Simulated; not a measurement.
# What other settings do to the phonons of GaC (built on the sites of a database entry of TlC)

Aim: a phonon run on GaC (built on the sites of a database entry of TlC) at the usual settings, then tests of other inputs against it.

Method: DFT PBEsol, scalar-relativistic, plane waves, norm-conserving pseudopotentials.

Most raw output is cut from this account.

The structure was built from a prototype and need not be the compound's stable phase.

**1. The starting structure**

It takes space group Pm-3m (No. 221, cubic). The conventional cell has a = 2.775 Å, b = 2.775 Å, c = 2.775 Å, α = 90.00°, β = 90.00°, γ = 90.00°. Nearest to Ga lie 8 C at 2.40 Å. C has 8 Ga at 2.40 Å nearest. Farther neighbours are not listed.

As a file:

```cif
data_structure
_symmetry_space_group_name_H-M 'P 1'
_symmetry_Int_Tables_number 1
_cell_length_a 2.7755
_cell_length_b 2.7755
_cell_length_c 2.7755
_cell_angle_alpha 90.000
_cell_angle_beta 90.000
_cell_angle_gamma 90.000
_cell_volume 21.38
loop_
_atom_site_label
_atom_site_type_symbol
_atom_site_fract_x
_atom_site_fract_y
_atom_site_fract_z
_atom_site_occupancy
Ga1 Ga 0.00000 0.00000 0.00000 1
C2 C 0.50000 0.50000 0.50000 1
```

**2. Linear response at the zone centre**

The cell comes from relaxations at this level that are not shown. The zone centre comes first: it holds the modes that light can see, as far as symmetry allows. No field response is asked, since the mesh shows no gap.

input.yaml reads:

```yaml
crystal:
  lattice:
    - [2.7754559291, 0.0, 0.0]
    - [0.0, 2.7754559291, 0.0]
    - [0.0, 0.0, 2.7754559291]
  atoms:
    - { symbol: Ga, position: [0.0, 0.0, 0.0] }
    - { symbol: C, position: [0.5, 0.5, 0.5] }
kpoints:
  mp_grid: { grid: [16, 16, 16] }
hamiltonian:
  xc: pbesol
  pseudopotentials: { kind: nc }
scf:
  occupations: { method: methfessel_paxton, width: 0.15 }
output:
  eigenvalues: true
phonons:
  method: dfpt
```

Launch:

```sh
$ dft run input.yaml --threads 4 --pin off --max-ram 7168MiB --backend cpu --events-out ev --progress --plain --runs-dir out
```

Wall time 24 s (4 threads of Arm Neoverse V1, shared host); peak memory 1.2 GiB; 94 s of CPU time.

Numbers from this step:

```yaml
volume_per_atom: 10.69 Å³
gap_on_the_k_mesh: 0 eV
sum_rule_residual_before_enforcement: 1.77e-4 eV/Å²
point_group: m-3m
highest_optical_mode_at_the_zone_centre_no_lo_to_term: -138.7 cm⁻¹
lowest_optical_zone_centre_mode: -138.7 cm⁻¹
```

Patterns of degenerate modes are one choice out of their space. Modes at Γ, with each element's share of the kinetic energy (negative means imaginary):

```
mode  frequency (cm⁻¹)  symmetry  Ga %  C %
   1            -138.7       T1u    15   85
   2            -138.7       T1u    15   85
   3            -138.7       T1u    15   85
   4               0.0  acoustic    85   15
   5               0.0  acoustic    85   15
   6               0.0  acoustic    85   15
```

Displacements in mode 3 (-138.7 cm⁻¹), the largest set to 1:
```
Ga1  0.00  0.00 -0.17
C2   0.00  0.00  1.00
```

Before it was imposed, the acoustic sum rule was missed by 1.8e-4 eV/Å². Small misses are needed for a sound result but don't prove that mesh and cutoff are converged. The lowest optical mode is imaginary, 138.7i cm⁻¹, so the energy falls along it.

**3. Phonons on a q mesh**

Stability and thermal properties need the whole zone. Linear response on a 4×4×4 q mesh gives force constants as far as a supercell of that size would.

Edit input.yaml of step 2 so:

```diff
@@ -19 +19,8 @@
   method: dfpt
+  qmesh: [4, 4, 4]
+  temperatures: { t_max: 1000, t_step: 50 }
+  qpath:
+    path:
+      - [[0.0, 0.0, 0.0], [0.0, 0.5, 0.0], [0.5, 0.5, 0.0], [0.0, 0.0, 0.0], [0.5, 0.5, 0.5], [0.0, 0.5, 0.0]]
+      - [[0.5, 0.5, 0.5], [0.5, 0.5, 0.0]]
+    npoints: 10
```

Run time: 15 min. Hardware: 4 threads; peak memory 4.6 GiB; 60 min of CPU time.

This step gave:

```yaml
sum_rule_residual_before_enforcement: 1.65e-4 eV/Å²
lowest_frequency_on_the_path: -561.0 cm⁻¹
highest_frequency_on_the_path_or_at_a_solved_wavevector: 238.2 cm⁻¹
lowest_mode_on_the_q_mesh_acoustic_modes_at_gamma_apart: -556.6 cm⁻¹
```

Frequencies (cm⁻¹) solved at each irreducible wavevector; negative means imaginary. Frequencies by wavevector, by row:

```
q in reciprocal lattice units  star  mode 1  mode 2  mode 3  mode 4  mode 5  mode 6
                        0 0 0     1  -138.7  -138.7  -138.7       0       0       0
                     0 0 0.25     6  -191.8  -191.8  -165.5   -51.9   -51.9   138.2
                     0 0 -0.5     3  -327.6  -327.6   -71.8   -71.8     182   236.3
                  0 0.25 0.25    12  -346.9  -272.3  -195.4   -78.7   120.4   133.2
                  0 0.25 -0.5    12  -424.3  -313.7   -98.6   114.6   191.9   232.4
                  0 -0.5 -0.5     3  -450.9  -114.5   176.9   176.9   198.4   198.4
               0.25 0.25 0.25     8  -356.1  -233.2  -233.2   114.7   114.7   116.3
               0.25 0.25 -0.5    12  -374.1  -350.6    97.4   105.4   184.4   188.5
               0.25 -0.5 -0.5     6  -556.6    87.4     120     120   175.4   175.4
               -0.5 -0.5 -0.5     1  -249.1  -249.1  -249.1   174.7   174.7   174.7
```

Symmetry leaves 10 wavevectors to solve. The lowest mode among them, the acoustic zeros apart, lies at q = (0.25, -0.5, -0.5) and is imaginary, 556.6i cm⁻¹, so the energy falls along it. Between them the interpolated path dips to 561i cm⁻¹.

**4. Test: another q mesh**

The change under test: another q mesh. The response couples k to k + q. Against the base run the input also has a cap on SCF iterations.

Edit input.yaml of step 3 so:

```diff
@@ -15,2 +15,3 @@
   occupations: { method: methfessel_paxton, width: 0.15 }
+  max_iter: 60
 output:
@@ -19,3 +20,3 @@
   method: dfpt
-  qmesh: [4, 4, 4]
+  qmesh: [3, 3, 3]
   temperatures: { t_max: 1000, t_step: 50 }
```

It took 14 s on 4 threads; peak memory 1.9 GiB.

The run ended with an error after its SCF cycle had converged; no result of it is taken.

The fault put into the input: a q mesh that the k mesh doesn't hold.

**5. Test: cold smearing 0.2 eV**

The change under test: cold smearing 0.2 eV. Smearing changes how the states near the Fermi level or the gap screen a displacement. Against the base run the input also has a 2×2×2 q mesh.

Edit input.yaml of step 4 so:

```diff
@@ -14,4 +14,3 @@
 scf:
-  occupations: { method: methfessel_paxton, width: 0.15 }
-  max_iter: 60
+  occupations: { method: cold, width: 0.2 }
 output:
@@ -20,3 +19,3 @@
   method: dfpt
-  qmesh: [3, 3, 3]
+  qmesh: [2, 2, 2]
   temperatures: { t_max: 1000, t_step: 50 }
```

The job ended after 100 s (4 threads; peak memory 1.8 GiB).

Numbers from this step:

```yaml
sum_rule_residual_before_enforcement: 2.66e-4 eV/Å²
lowest_frequency_on_the_path: -453.3 cm⁻¹
highest_frequency_on_the_path_or_at_a_solved_wavevector: 228.1 cm⁻¹
highest_optical_mode_at_the_zone_centre_no_lo_to_term: -139.2 cm⁻¹
lowest_optical_zone_centre_mode: -139.2 cm⁻¹
lowest_mode_on_the_q_mesh_acoustic_modes_at_gamma_apart: -453.3 cm⁻¹
```

Frequencies (cm⁻¹) solved at each irreducible wavevector; negative means imaginary. Frequencies by wavevector, by row:

```
q in reciprocal lattice units  star  mode 1  mode 2  mode 3  mode 4  mode 5  mode 6
                        0 0 0     1  -139.2  -139.2  -139.2       0       0       0
                     0 0 -0.5     3  -341.1  -341.1   -70.9   -70.9   181.7   228.1
                  0 -0.5 -0.5     3  -453.3  -114.7   177.8   177.8   217.9   217.9
               -0.5 -0.5 -0.5     1  -284.7  -284.7  -284.7     173     173     173
```

Patterns of degenerate modes are one choice out of their space. Modes at Γ, with each element's share of the kinetic energy (negative means imaginary):

```
mode  frequency (cm⁻¹)  symmetry  Ga %  C %
   1            -139.2       T1u    15   85
   2            -139.2       T1u    15   85
   3            -139.2       T1u    15   85
   4               0.0  acoustic    85   15
   5               0.0  acoustic    85   15
   6               0.0  acoustic    85   15
```

With cold smearing 0.2 eV the modes at Γ move by up to 0.5 cm⁻¹.

**6. Test: SCF threshold 1e-07 eV**

The change under test: SCF threshold 1e-07 eV. Left out, the threshold of a response run is 1e-10 eV or tighter, since second derivatives need a tighter ground state than energies do; the typed value is looser. Against the base run the input also has a 2×2×2 q mesh.

Edit input.yaml of step 5 so:

```diff
@@ -14,3 +14,4 @@
 scf:
-  occupations: { method: cold, width: 0.2 }
+  occupations: { method: methfessel_paxton, width: 0.15 }
+  convergence: { dr2_threshold: 1.0e-07 }
 output:
```

The job ended after 2.1 min (4 threads; peak memory 1.8 GiB).

The run was cut off at the time limit after its SCF cycle had converged; no result of it is taken.

The program's message: “Warning: RAYON_NUM_THREADS=4 ignore”

**7. What came out**

- highest optical mode at the zone centre (no LO-TO term), base: -139 cm⁻¹
- lowest optical zone-centre mode, base: -139 cm⁻¹
- highest optical mode at the zone centre (no LO-TO term), cold smearing 0.2 eV: -139 cm⁻¹
- lowest optical zone-centre mode, cold smearing 0.2 eV: -139 cm⁻¹

With another q mesh the run ended with an error: a q mesh that the k mesh doesn't hold. With cold smearing 0.2 eV the modes at Γ move by up to 0.5 cm⁻¹. With SCF threshold 1e-07 eV the run was stopped at its time limit after 124 s, which says nothing on the setting. The base run itself has imaginary modes: it ran to its end, but the structure is not a minimum. With no gap, or one that is small against the smearing, the frequencies hang on the k mesh and the smearing, most of all near Kohn anomalies. The phonon runs are without spin polarisation, although the cell has an odd electron count. The starting cell was built on a prototype and not taken from a measurement, so the phase need not exist. These are harmonic frequencies at zero temperature: anharmonic shifts, linewidths and thermal expansion are left out.

[Logs are printed without paths, hosts, clocks, repeated set-up lines and the standing remarks that a program may print on its own settings, such as how far it seeks lower states.]

[Hosts, paths, dates, database ids (printed as entryN), source tags and the programs' standing remarks are cut or masked in the printed files.]
